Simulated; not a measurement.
# KAg (built on the sites of a database entry of CsAu): phonon inputs changed

Aim: a phonon run on KAg (built on the sites of a database entry of CsAu) at the usual settings, then tests of other inputs against it.

Main program and level: unnamed code; DFT PBEsol, scalar-relativistic, plane waves, PAW.

The structure was built from a prototype and need not be the compound's stable phase.

## Step 1: Set-up

The structure is cubic, space group Pm-3m (No. 221). The conventional cell has a = 3.983 Å, b = 3.983 Å, c = 3.983 Å, α = 90.00°, β = 90.00°, γ = 90.00°. Nearest to K lie 8 Ag at 3.45 Å. Nearest to Ag lie 8 K at 3.45 Å. Farther neighbours are not listed.

## Step 2: Linear response at the zone centre

The cell comes from relaxations at this level that are not shown. The zone centre comes first: it holds the modes that light can see, as far as symmetry allows. No field response is asked, since the mesh shows no gap.

input.yaml

```yaml
crystal:
  lattice:
    - [3.9831655217, 0.0, 0.0]
    - [0.0, 3.9831655217, 0.0]
    - [0.0, 0.0, 3.9831655217]
  atoms:
    - { symbol: K, position: [0.5, 0.5, 0.5] }
    - { symbol: Ag, position: [0.0, 0.0, 0.0] }
kpoints:
  mp_grid: { grid: [10, 10, 10] }
hamiltonian:
  xc: pbesol
scf:
  occupations: { method: methfessel_paxton, width: 0.15 }
output:
  eigenvalues: true
phonons:
  method: dfpt
```

Launch:

```
$ dft run input.yaml --threads 4 --pin off --max-ram 7168MiB --backend cpu --events-out ev --progress --plain --runs-dir out
```

Numbers of over 12 decimals in the logs are rounded to 6 here.

The program printed:

```text
Engine: dft, aarch64-unknown-linux-gnu
Pseudopotentials: kind: paw
Pseudopotential: K, paw, valence charge 9, recommended cutoff 420 eV (normal), K.paw
Pseudopotential: Ag, paw, valence charge 19, recommended cutoff 420 eV (normal), Ag.paw
Functional definition: PBEsol
  exchange = pbesol_x
  correlation = pbesol_c
Crystal: 2 atoms, lattice volume = 63.195 Å³
Basis set: ecut = 420 eV, 1237 PW (Γ), exchange–correlation on 54×54×54 points (8 copies of the dense FFT grid, shifted against one another)
Bands: 18, of which v1, the nominal top of the filled ones, is band 14 counted from 1 (13 counted from 0)
Symmetry: 48 space group operations
k-points: 126 of 1000 (irreducible under 8 space group operations, time reversal used)
Non-local potential: K, projectors of the file, l = 0: 3, l = 1: 2, l = 2: 2
Non-local potential: Ag, projectors of the file, l = 0: 3, l = 1: 2, l = 2: 2, l = 3: 1
PAW form: soft (Blöchl's): semilocal exchange-correlation on the pseudo side does not see the compensation charge
PAW frozen core: K, regenerated for the run's functional, and the local potential with it (the file was generated under x = pbe(κ = 0.804, μ = 0.219515), c = pbe(β = 0.066725))
PAW frozen core: Ag, regenerated for the run's functional, and the local potential with it (the file was generated under x = pbe(κ = 0.804, μ = 0.219515), c = pbe(β = 0.066725))
PAW one-centre angular grid: K, 110 points (default); XC on 64 Gauss nodes
PAW one-centre angular grid: Ag, 590 points (default); XC on 64 Gauss nodes
Initial density: superposition of atomic densities (neutral atoms: chi_scale 0, normalization atom), corrected by the library's trained network
Initial wavefunctions: pseudopotential atomic-orbital guess
Functional: x = pbesol(κ = 0.804, μ = 0.123457), c = pbesol(β = 0.046)
SCF iter   1: F=—  HF=-9037.831032 eV  |F-HF|=—  |Δ(HF+E_count)|=         —  Δρ=3.09e-3  dr2=4.86e-3  ethr=1.77e-3  ⟨swp⟩=5.1  Hψ=10594  notcnv=0
preconditioner: auto → Resta (q_TF=auto, 2.382 Å⁻¹)  ε∞=4.5  [insulator: Δε(μ)=0.173 eV  Ē_g=10.629 eV  σ=0.150 eV  W_gap=0.54  n_scr=18 (ndim 8)  ℏωp=19.8 eV  f_vac=0.007  D(μ)=0.18/eV (n_scr^D=0)  ε∞_Penn≈4.5]
SCF iter   2: F=—  HF=-9037.830119 eV  |F-HF|=—  |Δ(HF+E_count)|=   9.13e-4  S|Δr|=    0.00e0  Δρ=1.04e-3  dr2=3.76e-4  ethr=1.73e-5  ⟨swp⟩=2.6  Hψ=4904  notcnv=0
preconditioner: auto → Kerker (q_TF=auto, 2.382 Å⁻¹)  [metal: Δε(μ)=0.072 eV  Ē_g=10.668 eV  σ=0.150 eV  W_gap=0.36  n_scr=18 (ndim 8)  ℏωp=19.8 eV  f_vac=0.009  D(μ)=0.18/eV (n_scr^D=0)]
SCF iter   3: F=—  HF=-9037.830077 eV  |F-HF|=—  |Δ(HF+E_count)|=   4.14e-5  S|Δr|=    0.00e0  Δρ=4.95e-4  dr2=1.11e-4  ethr=1.34e-6  ⟨swp⟩=2.0  Hψ=2709  notcnv=0
SCF iter   4: F=—  HF=-9037.830061 eV  |F-HF|=—  |Δ(HF+E_count)|=   1.62e-5  S|Δr|=    0.00e0  Δρ=9.40e-5  dr2=1.21e-5  ethr=3.96e-7  ⟨swp⟩=2.0  Hψ=3495  notcnv=0
SCF iter   5: F=—  HF=-9037.830054 eV  |F-HF|=—  |Δ(HF+E_count)|=   7.22e-6  S|Δr|=    0.00e0  Δρ=3.23e-5  dr2=8.40e-7  ethr=4.32e-8  ⟨swp⟩=2.3  Hψ=3043  notcnv=0
SCF iter   6: F=—  HF=-9037.830050 eV  |F-HF|=—  |Δ(HF+E_count)|=   4.02e-6  S|Δr|=    0.00e0  Δρ=7.48e-6  dr2=3.44e-8  ethr=3.00e-9  ⟨swp⟩=2.8  Hψ=3783  notcnv=0
SCF iter   7: F=—  HF=-9037.830050 eV  |F-HF|=—  |Δ(HF+E_count)|=   2.42e-8  S|Δr|=    0.00e0  Δρ=1.35e-6  dr2=9.25e-10  ethr=1.23e-10  ⟨swp⟩=2.0  Hψ=3380  notcnv=0
SCF iter   8: F=—  HF=-9037.830050 eV  |F-HF|=—  |Δ(HF+E_count)|=  9.79e-10  S|Δr|=    0.00e0  Δρ=3.50e-7  dr2=7.76e-11  ethr=3.30e-12  ⟨swp⟩=2.3  Hψ=3219  notcnv=0
SCF iter   9: F=-9037.830050 eV  HF=-9037.830050 eV  |F-HF|=3.64e-12  |Δ(HF+E_count)|=  3.27e-11  S|Δr|=    0.00e0  Δρ=6.23e-8  dr2=1.74e-12  ethr=1.00e-12  ⟨swp⟩=5.2  Hψ=9130  notcnv=0
SCF 1 converged in 9 iterations: F = -9037.830050 eV  dr2 = 1.74e-12
  greatest PAW one-centre occupation: 1.001 electrons in one spin orbital (limit 2), on the Ag atom at site 1 (counted from 0), in its partial waves of l = 0
DFPT response loops at Γ: preconditioner auto → Kerker (q_TF=auto, 2.382 Å⁻¹) (partly filled bands, converged f_vac=0.009); β = 1.00, the filter's whole step (`scf.mixing.beta` (0.50) is not read by the response loops under this deck's `scf.mixing.preconditioner`; to damp them name `kerker` or `kerker_dos`, under which they read `scf.mixing.beta`, and type it under 1.00, their step now; both keys bind the ground state too); Broyden in place of MSR1
SCF converged after 9 iterations
Stability not checked: this state was not tested for a lower state beside it, because cold or Methfessel-Paxton smearing, or corrected tetrahedra, fill the levels in a way that the test cannot read (fill_not_monotonic; see scf.lower_state_search)
Free energy (F): -9037.830050 eV
Harris-Foulkes:  -9037.830050 eV  (|F-HF|=3.64e-12)
Internal energy: -9037.830816 eV  (E = F + TS)
E sigma→0 (E₀):  -9037.830241 eV
Entropy (-TS):   0.000766 eV (0.383 meV/atom)
Fermi energy:    6.687550 eV
--- Per-component energies (eV) ---
  E_band       = -512.449668
  E_kinetic    = 782.836888
  E_local      = -3931.043893  (includes V_loc(G=0)·N_el)
  E_nonlocal   = 96.740088
  E_hartree    = 1689.604666
  E_xc         = -315.821922
  E_vxc        = -396.183764  (∫ρ·V_xc dr)
  E_paw        = -4597.992960  (= ΣΔE_a)
  E_vpaw       = -444.008579  (= ΣTr[D̂ρ^β])
  E_aug_tail   = 0.000289  (compensation charges beyond the density's cutoff)
  E_ewald      = -2762.584596
  E_core_change = 0.430624  (= ΣΔE_core)
  E_smearing   = 0.000766  (= −TS)
  E_closure    = -0.000000  (closes the sum)
  Σ components = -9037.830050   (vs F -9037.830050, Δ=0.00e0)
--- Band table (eV; the first three rows and the last of 126) ---
  k-point 0: bands = [... 10 lower, 2.8181, 2.9749, 2.9749, 2.9749, 10.9484, 10.9484, 12.6277, 12.6277]
  k-point 1: bands = [... 10 lower, 2.9349, 2.9669, 2.9669, 2.9772, 10.5185, 10.9689, 12.4723, 12.4723]
  k-point 2: bands = [... 10 lower, 2.9461, 2.9461, 2.9830, 3.2880, 9.4494, 11.0258, 12.1458, 12.1458]
  k-point 125: bands = [... 10 lower, 2.7603, 3.1638, 3.1638, 8.1501, 8.1501, 8.1501, 8.4285, 13.1938]
--- Phonons (Γ-DFPT): 2 representative perturbations + reference, on 126 of 1000 k-points (Σ response iterations 7) ---
  k mesh reduced under 8 symmetry operations, with k and −k counted as one. Each operation leaves every solved perturbation unchanged. A smaller set is not used because it would not reduce the number of displacements times k-points to solve
  ASR residual: 3.348e-5 → 0.000e0 eV/Å²; symmetrization residual: 2.143e-6 eV/Å²
  ASR residual per site (eV/Å²): 7.47e-7 3.35e-5
  Γ frequencies (cm⁻¹): 0.00 0.00 0.00 105.31 105.31 105.31
  non-analytic LO–TO correction: not included (Born effective charges unavailable; polar crystals: no LO–TO splitting at Γ)
```

The job ended after 10 s (4 threads of Arm Neoverse V2, shared host; peak memory 0.64 GiB).

Reading the cycles: dr2 is the Hartree energy of the density residual (eV), the measure of convergence; HF is the Harris–Foulkes estimate of the energy, which meets the free energy F at convergence.

This step gave:

| Item | Value |
| --- | --- |
| volume per atom | 31.60 Å³ |
| gap on the k-mesh | 0 eV |
| sum-rule residual before enforcement | 3.35e-5 eV/Å² |
| point group | m-3m |
| highest optical mode at the zone centre (no LO-TO term) | 105.3 cm⁻¹ |
| lowest optical zone-centre mode | 105.3 cm⁻¹ |

Patterns of degenerate modes are one choice out of their space. Modes at Γ, with each element's share of the kinetic energy:

```tsv
mode	frequency (cm⁻¹)	symmetry	K %	Ag %
1	0.0	acoustic	27	73
2	0.0	acoustic	27	73
3	0.0	acoustic	27	73
4	105.3	T1u	73	27
5	105.3	T1u	73	27
6	105.3	T1u	73	27
```

Displacements in mode 4 (105.3 cm⁻¹), the largest set to 1:
```
K1   0.00  0.00  1.00
Ag2  0.00  0.00 -0.36
```

Before it was imposed, the acoustic sum rule was missed by 3.3e-5 eV/Å². Small misses are needed for a sound result but don't prove that mesh and cutoff are converged. The lowest optical mode is real, 105 cm⁻¹.

## Step 3: The dispersion

Stability and thermal properties need the whole zone. Linear response on a 2×2×2 q mesh gives force constants as far as a supercell of that size would.

Edit input.yaml of step 2 so:

```diff
@@ -18 +18,8 @@
   method: dfpt
+  qmesh: [2, 2, 2]
+  temperatures: { t_max: 1000, t_step: 50 }
+  qpath:
+    path:
+      - [[0.0, 0.0, 0.0], [0.0, 0.5, 0.0], [0.5, 0.5, 0.0], [0.0, 0.0, 0.0], [0.5, 0.5, 0.5], [0.0, 0.5, 0.0]]
+      - [[0.5, 0.5, 0.5], [0.5, 0.5, 0.0]]
+    npoints: 10
```

The program printed:

```text
[...]
Crystal: 2 atoms, lattice volume = 63.195 Å³
Basis set: ecut = 420 eV, 1237 PW (Γ), exchange–correlation on 54×54×54 points (8 copies of the dense FFT grid, shifted against one another)
Bands: 18, of which v1, the nominal top of the filled ones, is band 14 counted from 1 (13 counted from 0)
Symmetry: 48 space group operations
k-points: 56 of 1000
[...]
SCF iter   1: F=—  HF=-9037.831030 eV  |F-HF|=—  |Δ(HF+E_count)|=         —  Δρ=3.09e-3  dr2=4.86e-3  ethr=1.77e-3  ⟨swp⟩=5.1  Hψ=4685  notcnv=0
[...]
SCF iter   9: F=-9037.830050 eV  HF=-9037.830050 eV  |F-HF|=0.00e0  |Δ(HF+E_count)|=  3.64e-11  S|Δr|=    0.00e0  Δρ=6.20e-8  dr2=1.74e-12  ethr=1.00e-12  ⟨swp⟩=5.2  Hψ=4053  notcnv=0
SCF 1 converged in 9 iterations: F = -9037.830050 eV  dr2 = 1.74e-12
[...]
iter 1 solved again at ethr=3.53e-8 eV; its pass at ethr=3.10e-3 eV (dr2=9.90e-6 eV) is discarded
SCF iter   1: F=—  HF=-9037.830058 eV  |F-HF|=—  |Δ(HF+E_count)|=         —  Δρ=2.43e-7  dr2=1.71e-11  ethr=3.53e-8  ⟨swp⟩=3.2  Hψ=7592  notcnv=0
eigensolver tolerance schedule: the retry pair's looser diagonalisation over-reported the residual by 576976.58 of it (diagonalisation noise at an unbounded share of the residual, at the tolerance the schedule requests for it); recorded, not acted on — ethr = c·dr2/N_el stays at c = 1.0e-1
[...]
SCF iter   2: F=—  HF=-9037.830050 eV  |F-HF|=—  |Δ(HF+E_count)|=   8.33e-6  S|Δr|=    0.00e0  Δρ=1.44e-7  dr2=6.10e-12  ethr=1.00e-12  ⟨swp⟩=3.4  Hψ=4913  notcnv=0
SCF iter   3: F=-9037.830050 eV  HF=-9037.830050 eV  |F-HF|=1.82e-12  |Δ(HF+E_count)|=  3.64e-12  S|Δr|=    0.00e0  Δρ=8.57e-8  dr2=1.77e-12  ethr=1.00e-12  ⟨swp⟩=1.0  Hψ=2240  notcnv=0
SCF 2 converged in 3 iterations: F = -9037.830050 eV  dr2 = 1.77e-12
phonons: the bands overlap, so this run is a metal and interpolates without the dipole-dipole term. If the crystal is really an insulator or semiconductor, its LO-TO splitting is missing
NSCF: frozen V_eff on 56 k-points
[...]
DFPT response loops at q = (0, 0, 0) (fractional): preconditioner auto → Kerker (q_TF=auto, 2.382 Å⁻¹) (partly filled bands, converged f_vac=0.009); β = 1.00, the filter's whole step (`scf.mixing.beta` (0.50) is not read by the response loops under this deck's `scf.mixing.preconditioner`; to damp them name `kerker` or `kerker_dos`, under which they read `scf.mixing.beta`, and type it under 1.00, their step now; both keys bind the ground state too); Broyden in place of MSR1
[...]
SCF converged after 9 iterations
[...]
Free energy (F): -9037.830050 eV
[...]
Internal energy: -9037.830816 eV  (E = F + TS)
E sigma→0 (E₀):  -9037.830241 eV
Entropy (-TS):   0.000766 eV (0.383 meV/atom)
Fermi energy:    6.687550 eV
[...]
--- Band table (eV; the first three rows and the last of 56) ---
  k-point 0: bands = [... 10 lower, 2.8181, 2.9749, 2.9749, 2.9749, 10.9484, 10.9484, 12.6277, 12.6277]
  k-point 1: bands = [... 10 lower, 2.9349, 2.9669, 2.9669, 2.9772, 10.5185, 10.9689, 12.4723, 12.4723]
  k-point 2: bands = [... 10 lower, 2.9461, 2.9461, 2.9830, 3.2880, 9.4494, 11.0258, 12.1458, 12.1458]
  k-point 55: bands = [... 10 lower, 2.7603, 3.1638, 3.1638, 8.1501, 8.1501, 8.1501, 8.4285, 13.1938]
--- Phonons (Γ-DFPT): 2 representative perturbations + reference (Σ response iterations 6) ---
  ASR residual: 3.909e-5 → 0.000e0 eV/Å²; symmetrization residual: 2.508e-6 eV/Å²
  ASR residual per site (eV/Å²): 7.88e-7 3.91e-5
  Γ frequencies (cm⁻¹): 0.00 0.00 0.00 105.31 105.31 105.31
--- Phonons (arbitrary-q DFPT): 4 irreducible q on the 2×2×2 mesh ---
  q = [0.0000, 0.0000, 0.0000] (star 1, of the zone-centre solve; hermiticity 4.29e-6, symmetrization 1.86e-11): -0.00 0.00 0.00 105.31 105.31 105.31
  q = [0.0000, 0.0000, -0.5000] (star 3, 4 solved perturbations in 684 linear systems a pass and spin channel, the states on 216 of 1000 k-point pairs; hermiticity 4.15e-13, symmetrization 3.87e-13): 32.99 55.94 55.94 87.28 87.28 131.79
[...]
q = [-0.5000, -0.5000, -0.5000] (star 1, 2 solved perturbations on 126 of 1000 k-point pairs; hermiticity 1.68e-12, symmetrization 3.57e-11): 32.59 32.59 32.59 120.51 120.51 120.51
  sum rule: each row above includes the acoustic sum rule's correction from the zone centre's row sums; it moved no ω² by more than (0.31 cm⁻¹)²
  mesh force constants: q→R imaginary residual 2.20e-17; ASR residual 3.909e-5 → 0.000e0 eV/Å²; symmetrization residual 1.221e-15 eV/Å²
  interpolated dispersion: 62 rows × 6 modes
  density of states and harmonic sums: on the 16×16×16 q-mesh, interpolated from the force constants of a 2×2×2 supercell (no non-analytic term)
  largest difference from the sums on the solved wave vectors: F 2.61e-1 eV, S 3.26e-4 and C_V 6.55e-5 eV/K
  zero-point energy: 0.026081 eV/cell   skipped modes (ω ≤ 0): 66, of them read as no rigid motion or as one in doubt: 63 (3.677e-1 modes/cell left out, lowest -25.71 cm⁻¹)   left out of the sums: 6.14e-2 of the cell's modes: C_V's classical limit lies that fraction below 3 k_B per atom; for a crystal, a wire or a layer, F and S can be off by more, and a phonons.interpolated_qmesh denser along its periods is the remedy for the sampling
```

The job ended after 51 s (4 threads; peak memory 0.83 GiB).

This step gave:

| Quantity | Value |
| --- | --- |
| sum-rule residual before enforcement | 3.91e-5 eV/Å² |
| lowest frequency on the path | -25.71 cm⁻¹ |
| highest frequency on the path or at a solved wavevector | 131.8 cm⁻¹ |
| lowest mode on the q mesh (acoustic modes at Γ apart) | -25.71 cm⁻¹ |

Frequencies (cm⁻¹) solved at each irreducible wavevector; negative means imaginary. Frequencies by wavevector, by row:

```tsv
q in reciprocal lattice units	star	mode 1	mode 2	mode 3	mode 4	mode 5	mode 6
0 0 0	1	0	0	0	105.3	105.3	105.3
0 0 -0.5	3	33	55.9	55.9	87.3	87.3	131.8
0 -0.5 -0.5	3	-25.7	-25.7	58.4	84	125	125
-0.5 -0.5 -0.5	1	32.6	32.6	32.6	120.5	120.5	120.5
```

Symmetry leaves 4 wavevectors to solve. The lowest mode among them, the acoustic zeros apart, lies at q = (0, -0.5, -0.5) and is imaginary, 25.7i cm⁻¹, so the energy falls along it.

## Step 4: Test: three SCF iterations

The change under test: three SCF iterations. The ground state may not be reached. Against the base run the input also has no q mesh.

input.yaml, the sections that differ from step 3:

```yaml
scf:
  occupations: { method: methfessel_paxton, width: 0.15 }
  max_iter: 3
phonons:
  method: dfpt
# crystal, kpoints, hamiltonian, output: as in step 3
```

The program printed:

```text
Engine: dft, aarch64-unknown-linux-gnu
Pseudopotentials: kind: paw
Pseudopotential: K, paw, valence charge 9, recommended cutoff 420 eV (normal), K.paw
Pseudopotential: Ag, paw, valence charge 19, recommended cutoff 420 eV (normal), Ag.paw
Functional definition: PBEsol
  exchange = pbesol_x
  correlation = pbesol_c
Crystal: 2 atoms, lattice volume = 63.195 Å³
Basis set: ecut = 420 eV, 1237 PW (Γ), exchange–correlation on 54×54×54 points (8 copies of the dense FFT grid, shifted against one another)
Bands: 18, of which v1, the nominal top of the filled ones, is band 14 counted from 1 (13 counted from 0)
Symmetry: 48 space group operations
k-points: 126 of 1000 (irreducible under 8 space group operations, time reversal used)
Non-local potential: K, projectors of the file, l = 0: 3, l = 1: 2, l = 2: 2
Non-local potential: Ag, projectors of the file, l = 0: 3, l = 1: 2, l = 2: 2, l = 3: 1
PAW form: soft (Blöchl's): semilocal exchange-correlation on the pseudo side does not see the compensation charge
PAW frozen core: K, regenerated for the run's functional, and the local potential with it (the file was generated under x = pbe(κ = 0.804, μ = 0.219515), c = pbe(β = 0.066725))
PAW frozen core: Ag, regenerated for the run's functional, and the local potential with it (the file was generated under x = pbe(κ = 0.804, μ = 0.219515), c = pbe(β = 0.066725))
PAW one-centre angular grid: K, 110 points (default); XC on 64 Gauss nodes
PAW one-centre angular grid: Ag, 590 points (default); XC on 64 Gauss nodes
Initial density: superposition of atomic densities (neutral atoms: chi_scale 0, normalization atom), corrected by the library's trained network
Initial wavefunctions: pseudopotential atomic-orbital guess
Functional: x = pbesol(κ = 0.804, μ = 0.123457), c = pbesol(β = 0.046)
SCF iter   1: F=—  HF=-9037.831481 eV  |F-HF|=—  |Δ(HF+E_count)|=         —  Δρ=3.20e-3  dr2=5.25e-3  ethr=1.77e-3  ⟨swp⟩=4.2  Hψ=22947  notcnv=0
preconditioner: auto → Resta (q_TF=auto, 2.382 Å⁻¹)  ε∞=4.5  [insulator: Δε(μ)=0.173 eV  Ē_g=10.629 eV  σ=0.150 eV  W_gap=0.54  n_scr=18 (ndim 8)  ℏωp=19.8 eV  f_vac=0.007  D(μ)=0.18/eV (n_scr^D=0)  ε∞_Penn≈4.5]
SCF iter   2: F=—  HF=-9037.830127 eV  |F-HF|=—  |Δ(HF+E_count)|=   1.35e-3  S|Δr|=    0.00e0  Δρ=1.06e-3  dr2=4.07e-4  ethr=1.88e-5  ⟨swp⟩=3.0  Hψ=10859  notcnv=0
preconditioner: auto → Kerker (q_TF=auto, 2.382 Å⁻¹)  [metal: Δε(μ)=0.072 eV  Ē_g=10.669 eV  σ=0.150 eV  W_gap=0.36  n_scr=18 (ndim 8)  ℏωp=19.8 eV  f_vac=0.009  D(μ)=0.18/eV (n_scr^D=0)]
SCF iter   3: F=—  HF=-9037.830073 eV  |F-HF|=—  |Δ(HF+E_count)|=   5.34e-5  S|Δr|=    0.00e0  Δρ=5.33e-4  dr2=1.29e-4  ethr=1.45e-6  ⟨swp⟩=2.7  Hψ=9763  notcnv=0
Error: did not converge after 3 iterations: dr2 = 1.29e-4 (threshold 1.00e-11), under the density mixer `msr1`, which `scf.mixing.algorithm: auto` chose by the deck's other keys (type `scf.mixing.algorithm: msr1` to keep it); raise `scf.max_iter`, which need not help a stalled SCF, or adjust the mixing (`scf.mixing`) or, under a smearing, its width (`scf.occupations.width`, in either direction: another width is another result); this SCF holds its density and magnetisation to the symmetry operations that it keeps, and cannot end on a state that breaks one of them: if the state sought breaks one, re-run with `crystal.symmetry.detect: [rest of the remark cut]
```

It took 1.7 s on 4 threads; peak memory 0.38 GiB.

No converged result was reached; the numbers in the log don't describe the system.

The fault put into the input: too few SCF iterations.

[end of part 1 of 2]

[Logs are printed without paths, hosts, clocks, repeated set-up lines and the standing remarks that a program may print on its own settings, such as how far it seeks lower states.]

[Hosts, paths, dates, database ids (printed as entryN), source tags and the programs' standing remarks are cut or masked in the printed files.]
